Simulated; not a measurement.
# Dielectric response of RbCl (110) films, part 2 of 6

Wanted: ε of rocksalt RbCl (110) by finite fields on slabs, and the band edges against the vacuum where run.

Plane-wave DFT, PBE, built-in PAW (set soft_1); PAW set soft_1 (the session's first sound run).

So far, gap on the k-mesh (eV): step 2 (relaxing the film, 10 atoms, units 5) 4.16.

## Step 3: Single point on the relaxed film, 10 atoms, units 5

The film was relaxed beforehand; a single point on the relaxed positions gives its levels and potential.

input.yaml

```yaml
crystal:
  lattice:
    - [4.65276262, 0.0, 0.0]
    - [0.0, 6.58, 0.0]
    - [0.0, 0.0, 27.3055252404]
  atoms:
    - { symbol: Rb, position: [0.5, 0.5, 0.3284935287] }
    - { symbol: Cl, position: [0.5, 0.0, 0.3269434093] }
    - { symbol: Rb, position: [0.0, 0.0, 0.4103970971] }
    - { symbol: Cl, position: [0.0, 0.5, 0.4108792299] }
    - { symbol: Rb, position: [0.5, 0.5, 0.5000000031] }
    - { symbol: Cl, position: [0.5, 0.0, 0.4999999967] }
    - { symbol: Rb, position: [0.0, 0.0, 0.5896029053] }
    - { symbol: Cl, position: [0.0, 0.5, 0.5891207684] }
    - { symbol: Rb, position: [0.5, 0.5, 0.6715064744] }
    - { symbol: Cl, position: [0.5, 0.0, 0.6730565872] }
kpoints:
  mp_grid: { grid: [6, 4, 1] }
hamiltonian:
  xc: pbe
  pseudopotentials: { kind: paw, paw: { folder: soft_1 } }
scf:
  occupations: { method: fixed }
  convergence: { dr2_threshold: 1.0e-09 }
efield:
  axis: 3
  dipole_correction: true
  ramp_position: 0.97
  ramp_width: 0.06
output:
  eigenvalues: true
  write_potential: true
  write_density: true
  volumetric_format: npy
```

Started as:

```console
> dft run input.yaml --threads 4 --pin off --max-ram 8192MiB --backend cpu --events-out ev --progress --plain --runs-dir out
```

Numbers of over 12 decimals in the logs are rounded to 6 here.

The program printed:

```text
[...]
Crystal: 10 atoms, lattice volume = 835.964 Å³
Basis set: ecut = 420 eV, 16305 PW (Γ)
Bands: 50, of which v1, the nominal top of the filled ones, is band 40 counted from 1 (39 counted from 0)
Symmetry: 4 space group operations
k-points: 12 of 24
[...]
SCF iter   1: F=—  HF=-21755.907802 eV  |F-HF|=—  |Δ(HF+E_count)|=         —  Δρ=1.81e-2  dr2=8.04e0  ethr=3.10e-3  p=-0.000 e·Å  D=-1.80e-13 V/Å  ΔV_dip=0.00 eV  dr2_dipole=3.14e-8  V_vac-E_F(+/−)=9.51/9.51 eV  ⟨swp⟩=6.3  Hψ=2304  notcnv=0  defer=85
[...]
SCF iter  10: F=-21753.041384 eV  HF=-21753.041384 eV  |F-HF|=3.64e-12  |Δ(HF+E_count)|=  1.96e-10  Δρ=1.47e-7  dr2=2.22e-10  ethr=1.25e-12  p=0.000 e·Å  D=3.32e-8 V/Å  ΔV_dip=-0.00 eV  dr2_dipole=7.14e-15  V_vac-E_F(+/−)=5.61/5.61 eV  ⟨swp⟩=20.2  Hψ=3835  notcnv=0
SCF 1 converged in 10 iterations: F = -21753.041384 eV  dr2 = 2.22e-10
[...]
SCF converged after 10 iterations
Free energy (F): -21753.041384 eV
[...]
Internal energy: -21753.041384 eV  (E = F + TS)
E sigma→0 (E₀):  -21753.041384 eV
Fermi energy:    -2.552526 eV
Dipole field:    D = 0.000000 V/Å  (p = 0.000000 e·Å, saw-weighted, corrected)
Work function:   Φ+ = 5.6092 eV   Φ− = 5.6092 eV
[...]
--- Band table (eV; the first three rows and the last of 12) ---
  k-point 0: bands = [... 36 lower, -2.7785, -2.7235, -2.5696, -2.5525, 1.6095, 1.8242, 2.6748, 3.1848, ... 6 higher]
  k-point 1: bands = [... 36 lower, -2.8112, -2.7315, -2.5799, -2.5632, 1.9094, 2.0643, 2.9580, 3.3455, ... 6 higher]
  k-point 2: bands = [... 36 lower, -2.8138, -2.7403, -2.5901, -2.5737, 2.2992, 2.3899, 3.2544, 3.3903, ... 6 higher]
  k-point 11: bands = [... 36 lower, -2.8898, -2.8609, -2.7327, -2.7309, 3.5797, 3.5818, 4.1591, 4.1628, ... 6 higher]
```

The job ended after 17 s (4 threads of Arm Neoverse V1, shared host; peak memory 1.4 GiB).

In the SCF lines HF is the Harris–Foulkes energy and dr2 the Hartree energy of the density residual, in eV; the loop may stop once dr2 is under the threshold and the program's other checks hold. Hψ counts applications of the Hamiltonian.

Numbers from this step:

```
dipole along the normal : 4.10e-7 e·Å
```

Running mean over 2.326 Å of the planar mean; the ramp of the sawtooth is left out. Electron's electrostatic potential energy less the highest filled level against z:

```
z (Å)  electron's electrostatic potential energy less the highest filled level (eV)
    4                                                                          5.61
    5                                                                          5.61
    6                                                                          5.59
    7                                                                          5.27
    8                                                                          1.88
    9                                                                        0.0954
   10                                                                        -0.284
   11                                                                       0.00159
   12                                                                         0.378
   13                                                                         0.284
   14                                                                         0.133
   15                                                                         0.547
   16                                                                        0.0558
   17                                                                        -0.255
   18                                                                      -0.00338
   19                                                                         0.835
   20                                                                          4.72
   21                                                                          5.57
   22                                                                          5.61
   23                                                                          5.61
   24                                                                          5.61
```

The gap is 4.16 eV, with the valence edge 5.61 eV and the conduction edge 1.45 eV under the upper vacuum level.

## Step 4: Atoms held, 10 atoms, units 5, field 0.1 V/Å

A sawtooth potential applies the field, turning back in the middle of the vacuum. With the dipole correction the typed value is the field outside the slab. The induced dipole is small, so the SCF threshold is tight.

Changes to input.yaml since step 3:

```diff
@@ -23,3 +23,3 @@
   occupations: { method: fixed }
-  convergence: { dr2_threshold: 1.0e-09 }
+  convergence: { dr2_threshold: 1.0e-10 }
 efield:
@@ -29,4 +29,4 @@
   ramp_width: 0.06
+  amplitude: 0.1
 output:
-  eigenvalues: true
   write_potential: true
```

The program printed:

```text
[...]
Crystal: 10 atoms, lattice volume = 835.964 Å³
Basis set: ecut = 420 eV, 16305 PW (Γ)
Bands: 50, of which v1, the nominal top of the filled ones, is band 40 counted from 1 (39 counted from 0)
Symmetry: 4 space group operations
k-points: 12 of 24
[...]
SCF iter   1: F=—  HF=-21755.917594 eV  |F-HF|=—  |Δ(HF+E_count)|=         —  Δρ=1.81e-2  dr2=8.04e0  ethr=3.10e-3  p=0.205 e·Å  D=4.44e-2 V/Å  ΔV_dip=-1.21 eV  dr2_dipole=3.85e-3  V_vac-E_F(+/−)=10.12/8.83 eV  ⟨swp⟩=6.4  Hψ=2308  notcnv=0  defer=86
[...]
SCF iter  11: F=-21753.047382 eV  HF=-21753.047382 eV  |F-HF|=6.18e-11  |Δ(HF+E_count)|=  3.27e-10  Δρ=1.25e-7  dr2=9.06e-11  ethr=1.00e-12  p=0.120 e·Å  D=2.60e-2 V/Å  ΔV_dip=-0.71 eV  dr2_dipole=5.64e-13  V_vac-E_F(+/−)=6.28/4.49 eV  ⟨swp⟩=22.1  Hψ=4380  notcnv=0
SCF 1 converged in 11 iterations: F = -21753.047382 eV  dr2 = 9.06e-11
[...]
SCF converged after 11 iterations
[...]
Free energy (F): -21753.047382 eV
[...]
Internal energy: -21753.047382 eV  (E = F + TS)
E sigma→0 (E₀):  -21753.047382 eV
Fermi energy:    -2.362117 eV
Dipole field:    D = 0.025967 V/Å  (p = 0.119962 e·Å, saw-weighted, corrected)
Work function:   not extracted (applied field tilts the vacuum); planar V_es + V_field profile in the machine report
[...]
--- Band table (eV; the first three rows and the last of 12) ---
  k-point 0: bands = [... 36 lower, -2.7588, -2.5785, -2.5716, -2.3621, 1.4305, 1.9572, 2.5453, 2.9380, ... 6 higher]
  k-point 1: bands = [... 36 lower, -2.7694, -2.7621, -2.5741, -2.3726, 1.6925, 2.2421, 2.8021, 3.1450, ... 6 higher]
  k-point 2: bands = [... 36 lower, -2.9259, -2.7799, -2.5798, -2.3829, 2.0472, 2.6196, 2.9514, 3.3685, ... 6 higher]
  k-point 11: bands = [... 36 lower, -2.9367, -2.8752, -2.6796, -2.5280, 3.2985, 3.8188, 3.8558, 4.2244, ... 6 higher]
```

It took 18 s on 4 threads; peak memory 1.4 GiB; 70 s of CPU time.

Numbers from this step:

```
gap on the k-mesh       : 3.793 eV
dipole along the normal : 0.1200 e·Å
```

The dipole is 0.120 e·Å, and the gap on the mesh 3.793 eV.

## Step 5: Single point, 10 atoms, units 5, field -0.1 V/Å

Changes to input.yaml since step 4:

```diff
@@ -29,3 +29,3 @@
   ramp_width: 0.06
-  amplitude: 0.1
+  amplitude: -0.1
 output:
```

The program printed:

```text
[...]
Crystal: 10 atoms, lattice volume = 835.964 Å³
Basis set: ecut = 420 eV, 16305 PW (Γ)
Bands: 50, of which v1, the nominal top of the filled ones, is band 40 counted from 1 (39 counted from 0)
Symmetry: 4 space group operations
k-points: 12 of 24
[...]
k-point 0: bands = [... 36 lower, -2.7588, -2.5785, -2.5716, -2.3621, 1.4305, 1.9572, 2.5453, 2.9380, ... 6 higher]
  k-point 1: bands = [... 36 lower, -2.7694, -2.7621, -2.5741, -2.3726, 1.6925, 2.2421, 2.8021, 3.1450, ... 6 higher]
  k-point 2: bands = [... 36 lower, -2.9259, -2.7798, -2.5798, -2.3829, 2.0472, 2.6196, 2.9514, 3.3685, ... 6 higher]
  k-point 11: bands = [... 36 lower, -2.9367, -2.8752, -2.6796, -2.5280, 3.2986, 3.8188, 3.8558, 4.2244, ... 6 higher]
[key lines of the parts left out:]
SCF converged after 11 iterations
Free energy (F): -21753.047382 eV
Fermi energy:    -2.362116 eV
Dipole field:    D = -0.025966 V/Å  (p = -0.119961 e·Å, saw-weighted, corrected)
```

Elapsed: 18 s, on 4 threads; peak memory 1.4 GiB; 69 s of CPU time.

The dipole is -0.120 e·Å, and the gap on the mesh 3.793 eV.

## Step 6: Response with the atoms held, 10 atoms, units 5

This step: plane-wave DFT, PBE, built-in PAW (set soft_1); response to a field along the normal, atoms held; PAW set soft_1.

The two fields give this film's response with the atoms held: the electronic part.

This step gave:

- equivalent conductor thickness p/(ε₀AE): 7.090 Å
- distance between the outer atoms: 9.451 Å
- thickness: 11.63 Å
- inner field over outer field: 0.4397
- local ε in the middle: 2.274

Local field over the applied field, running mean. From the potentials at -0.1 and 0.1 V/Å; running mean over 2.326 Å, taken twice. Local field over applied field against z:

```
z (Å)  local field over applied field
  4.0                           0.999
  4.5                           0.997
  5.0                           0.993
  5.5                           0.982
  6.0                           0.956
  6.5                           0.906
  7.0                           0.828
  7.5                           0.727
  8.0                           0.619
  8.5                           0.522
  9.0                           0.452
  9.5                           0.413
 10.0                           0.401
 10.5                           0.405
 11.0                           0.417
 11.5                           0.429
 12.0                           0.437
 12.5                           0.440
 13.0                           0.440
 13.5                           0.439
 14.0                           0.439
 14.5                           0.440
 15.0                           0.439
 15.5                           0.434
 16.0                           0.424
 16.5                           0.412
 17.0                           0.402
 17.5                           0.403
 18.0                           0.424
 18.5                           0.476
 19.0                           0.557
 19.5                           0.661
 20.0                           0.768
 20.5                           0.861
 21.0                           0.928
 21.5                           0.968
 22.0                           0.987
 22.5                           0.995
 23.0                           0.998
```

Electrons, planar mean, per unit field. Table of induced electron density by z:

z (Å), induced electron density (e/Å³ per V/Å) and a bar from the least value:
```
      4.0    0.00000 ##############
      4.5    0.00001 ##############
      5.0    0.00002 ##############
      5.5    0.00005 ##############
      6.0    0.00012 ###############
      6.5    0.00033 ################
      7.0    0.00080 ###################
      7.5    0.00178 ########################
      8.0    0.00282 ##############################
      8.5    0.00149 #######################
      9.0    0.00012 ###############
      9.5   -0.00121 #######
     10.0   -0.00055 ###########
     10.5    0.00112 ####################
     11.0    0.00026 ################
     11.5   -0.00066 ###########
     12.0   -0.00152 ######
     12.5    0.00040 ################
     13.0    0.00158 #######################
     13.5    0.00028 ################
     14.0   -0.00078 ##########
     14.5   -0.00155 ######
     15.0    0.00056 #################
     15.5    0.00147 ######################
     16.0    0.00025 ################
     16.5   -0.00070 ##########
     17.0   -0.00073 ##########
     17.5    0.00125 #####################
     18.0    0.00062 ##################
     18.5   -0.00047 ############
     19.0   -0.00233 #
     19.5   -0.00254 
     20.0   -0.00133 #######
     20.5   -0.00057 ###########
     21.0   -0.00023 #############
     21.5   -0.00008 ##############
     22.0   -0.00003 ##############
     22.5   -0.00001 ##############
     23.0    0.00000 ##############
```

By hand: between -0.1 and 0.1 V/Å the dipole changes by 0.2399 e·Å, a slope of 1.200 e·Å²/V. A perfect conductor of thickness t has p = ε₀AEt, so t = 180.95 × 1.200 / 30.615 = 7.09 Å (e/ε₀ = 180.95 V·Å, A in Å²).

The induced dipole is that of a conductor 7.09 Å thick.

## Step 7: Field on, atoms free, 10 atoms, field 0.05 V/Å

This step: plane-wave DFT, PBE, built-in PAW (set soft_1); PAW set soft_1.

Now the atoms may follow the field. A weak field makes forces of meV/Å to tens of meV/Å, so the force tolerance is set well below the usual one.

Changes to input.yaml since step 5:

```diff
@@ -29,3 +29,6 @@
   ramp_width: 0.06
-  amplitude: -0.1
+  amplitude: 0.05
+relax:
+  f_tol: 0.0006
+  max_steps: 70
 output:
```

The program printed:

```text
[...]
Crystal: 10 atoms, lattice volume = 835.964 Å³
Basis set: ecut = 420 eV, 16305 PW (Γ), exchange–correlation on 64×90×384 points (8 copies of the dense FFT grid, shifted against one another)
Bands: 50, of which v1, the nominal top of the filled ones, is band 40 counted from 1 (39 counted from 0)
Symmetry: 4 space group operations
k-points: 12 of 24
[...]
SCF iter   1: F=—  HF=-21755.910658 eV  |F-HF|=—  |Δ(HF+E_count)|=         —  Δρ=1.81e-2  dr2=8.04e0  ethr=3.10e-3  p=0.103 e·Å  D=2.22e-2 V/Å  ΔV_dip=-0.61 eV  dr2_dipole=9.73e-4  V_vac-E_F(+/−)=9.81/9.17 eV  ⟨swp⟩=6.3  Hψ=2303  notcnv=0  defer=86
[...]
SCF iter  11: F=-21753.042794 eV  HF=-21753.042794 eV  |F-HF|=2.87e-10  |Δ(HF+E_count)|=  2.91e-11  Δρ=1.26e-7  dr2=9.09e-11  ethr=1.00e-12  p=0.060 e·Å  D=1.30e-2 V/Å  ΔV_dip=-0.35 eV  dr2_dipole=2.52e-13  V_vac-E_F(+/−)=5.95/5.05 eV  ⟨swp⟩=6.2  Hψ=3724  notcnv=0
SCF 1 converged in 11 iterations: F = -21753.042794 eV  dr2 = 9.09e-11
[...]
relax step   1: F+E_penalty+E_count = -21753.04279414 eV  Δ(F+E_penalty+E_count) = +0.000e0 eV  max|allowed force component| = 2.695e-2 eV/Å  Δτ_max = 0.0000 Å  (11 SCF iters, accepted)
[...]
SCF iter   8: F=-21753.043650 eV  HF=-21753.043650 eV  |F-HF|=1.38e-10  |Δ(HF+E_count)|=  3.31e-10  Δρ=1.03e-7  dr2=4.23e-11  ethr=1.00e-12  p=0.088 e·Å  D=1.91e-2 V/Å  ΔV_dip=-0.52 eV  dr2_dipole=3.24e-13  V_vac-E_F(+/−)=5.92/5.19 eV  ⟨swp⟩=7.2  Hψ=3114  notcnv=0
SCF 2 converged in 8 iterations: F = -21753.043650 eV  dr2 = 4.23e-11
relax step   2: F+E_penalty+E_count = -21753.04364997 eV  Δ(F+E_penalty+E_count) = -8.558e-4 eV  max|allowed force component| = 7.255e-3 eV/Å  Δτ_max = 0.0115 Å  (8 SCF iters, accepted)
SCF iter   1: F=—  HF=-21753.043479 eV  |F-HF|=—  |Δ(HF+E_count)|=         —  Δρ=3.20e-5  dr2=4.97e-5  ethr=3.83e-7  p=0.088 e·Å  D=1.91e-2 V/Å  ΔV_dip=-0.52 eV  dr2_dipole=3.03e-5  V_vac-E_F(+/−)=5.92/5.19 eV  ⟨swp⟩=4.2  Hψ=1110  notcnv=0  defer=96
[...]
SCF iter   6: F=-21753.043690 eV  HF=-21753.043690 eV  |F-HF|=3.49e-10  |Δ(HF+E_count)|=   2.10e-9  Δρ=1.41e-7  dr2=9.11e-11  ethr=1.00e-12  p=0.096 e·Å  D=2.07e-2 V/Å  ΔV_dip=-0.57 eV  dr2_dipole=1.30e-12  V_vac-E_F(+/−)=5.91/5.23 eV  ⟨swp⟩=5.9  Hψ=3626  notcnv=0
SCF 3 converged in 6 iterations: F = -21753.043690 eV  dr2 = 9.11e-11
relax step   3: F+E_penalty+E_count = -21753.04369043 eV  Δ(F+E_penalty+E_count) = -4.047e-5 eV  max|allowed force component| = 6.413e-4 eV/Å  Δτ_max = 0.0027 Å  (6 SCF iters, accepted)
SCF iter   1: F=—  HF=-21753.043691 eV  |F-HF|=—  |Δ(HF+E_count)|=         —  Δρ=1.59e-6  dr2=6.40e-8  ethr=3.51e-9  p=0.096 e·Å  D=2.07e-2 V/Å  ΔV_dip=-0.57 eV  dr2_dipole=3.48e-9  V_vac-E_F(+/−)=5.91/5.23 eV  ⟨swp⟩=2.7  Hψ=1006  notcnv=0  defer=90
[...]
SCF iter   4: F=-21753.043691 eV  HF=-21753.043691 eV  |F-HF|=8.00e-11  |Δ(HF+E_count)|=   1.23e-9  Δρ=7.57e-8  dr2=5.82e-11  ethr=1.00e-12  p=0.096 e·Å  D=2.07e-2 V/Å  ΔV_dip=-0.57 eV  dr2_dipole=3.25e-13  V_vac-E_F(+/−)=5.91/5.23 eV  ⟨swp⟩=6.0  Hψ=3606  notcnv=0
SCF 4 converged in 4 iterations: F = -21753.043691 eV  dr2 = 5.82e-11
relax step   4: F+E_penalty+E_count = -21753.04369072 eV  Δ(F+E_penalty+E_count) = -2.880e-7 eV  max|allowed force component| = 2.249e-4 eV/Å  Δτ_max = 0.0002 Å  (4 SCF iters, accepted)
NSCF: frozen V_eff on 12 k-points
the search or the solves at the SCF's close seem to have found levels that the self-consistency loop had missed (the run counts 1). By its estimate they hold under 1e-12 electrons; where the run keeps them, the occupations were computed again with them
[...]
SCF converged after 4 iterations
[...]
Free energy (F): -21753.043691 eV
[...]
Internal energy: -21753.043691 eV  (E = F + TS)
E sigma→0 (E₀):  -21753.043691 eV
Fermi energy:    -2.526789 eV
Dipole field:    D = 0.020745 V/Å  (p = 0.095840 e·Å, saw-weighted, corrected)
Work function:   not extracted (applied field tilts the vacuum); planar V_es + V_field profile in the machine report
[...]
--- Forces (eV/Å), atoms counted from 1 ---
  atom   1  Rb     0.00000000     0.00000000    -0.00015960
  atom   2  Cl     0.00000000     0.00000000    -0.00013403
  atom   3  Rb     0.00000000     0.00000000     0.00021804
  atom   4  Cl     0.00000000     0.00000000     0.00022577
  atom   5  Rb     0.00000000     0.00000000    -0.00018741
  atom   6  Cl     0.00000000     0.00000000    -0.00013413
  atom   7  Rb     0.00000000     0.00000000     0.00017819
  atom   8  Cl     0.00000000     0.00000000     0.00019660
  atom   9  Rb     0.00000000     0.00000000    -0.00012357
  atom  10  Cl     0.00000000     0.00000000    -0.00007140
  max |Σ_I F_I| component: 8.47e-6 eV/Å
--- Band table (eV; the first three rows and the last of 12) ---
  k-point 0: bands = [... 36 lower, -2.7421, -2.7129, -2.5950, -2.5268, 1.5960, 1.8342, 2.6638, 3.1304, ... 6 higher]
  k-point 1: bands = [... 36 lower, -2.8234, -2.7193, -2.6054, -2.5373, 1.8897, 2.0808, 2.9457, 3.3087, ... 6 higher]
  k-point 2: bands = [... 36 lower, -2.8270, -2.7270, -2.6157, -2.5478, 2.2707, 2.4166, 3.2129, 3.4189, ... 6 higher]
  k-point 11: bands = [... 36 lower, -2.9132, -2.8373, -2.7699, -2.6937, 3.5183, 3.6440, 4.0832, 4.2359, ... 6 higher]
--- Relaxed structure (4 steps of the walk, 4 accepted, 0 SCFs on fresh bases) ---
  F+E_penalty+E_count = -21753.04369072 eV   max|allowed force component| = 2.249e-4 eV/Å
  atoms:
    - { symbol: Rb, position: [0.5, 0.5, 0.328978] }
    - { symbol: Cl, position: [0.5, 0.0, 0.326419] }
    - { symbol: Rb, position: [0.0, 0.0, 0.410315] }
    - { symbol: Cl, position: [0.0, 0.5, 0.410981] }
    - { symbol: Rb, position: [0.5, 0.5, 0.500453] }
    - { symbol: Cl, position: [0.5, 0.0, 0.499546] }
    - { symbol: Rb, position: [0.0, 0.0, 0.589507] }
    - { symbol: Cl, position: [0.0, 0.5, 0.589249] }
    - { symbol: Rb, position: [0.5, 0.5, 0.671997] }
    - { symbol: Cl, position: [0.5, 0.0, 0.672554] }
```

The job ended after 40 s (4 threads; peak memory 1.2 GiB).

Relaxation path:

```
step  energy less that of the first step (eV)  largest force component (eV/Å)
   1                                   0.0000                          0.0269
   2                                  -0.0009                          0.0073
   3                                  -0.0009                          0.0006
   4                                  -0.0009                          0.0002
```

Forces are held to the 4 operations that the run works with; a distortion that breaks them can't arise in this run.

The atoms that moved most (Å):

```
atom     dx     dy      dz  length
 Cl2  0.000  0.000  -0.014   0.014
Cl10  0.000  0.000  -0.014   0.014
 Rb9  0.000  0.000   0.013   0.013
 Rb1  0.000  0.000   0.013   0.013
 Cl6  0.000  0.000  -0.012   0.012
 Rb5  0.000  0.000   0.012   0.012
```

The relaxed structure:

```xyz
10
Lattice="4.6528 0.0000 0.0000 0.0000 6.5800 0.0000 0.0000 0.0000 27.3055" Properties=species:S:1:pos:R:3
Rb    2.3264    3.2900    8.9829
Cl    2.3264    0.0000    8.9130
Rb    0.0000    0.0000   11.2039
Cl    0.0000    3.2900   11.2221
Rb    2.3264    3.2900   13.6651
Cl    2.3264    0.0000   13.6404
Rb    0.0000    0.0000   16.0968
Cl    0.0000    3.2900   16.0898
Rb    2.3264    3.2900   18.3492
Cl    2.3264    0.0000   18.3644
```

Numbers from this step:

* gap on the k-mesh: 4.123 eV
* dipole along the normal: 0.09584 e·Å

The relaxation took 4 steps and lowered the energy by 9.0e-4 eV; the largest force on the free atoms ends at 2.2e-4 eV/Å.

The dipole is 0.0958 e·Å, and the gap on the mesh 4.123 eV.

[end of part 2 of 6]

[Logs are printed without paths, hosts, clocks, repeated set-up lines and the standing remarks that a program may print on its own settings, such as how far it seeks lower states.]

[Hosts, paths, dates, database ids (printed as entryN), source tags and the programs' standing remarks are cut or masked in the printed files.]

[Maps of the electrostatic potential energy from the program leave out the sawtooth potential of an applied field or a dipole correction, so their vacuum need not be flat; planar profiles and work functions include it.]
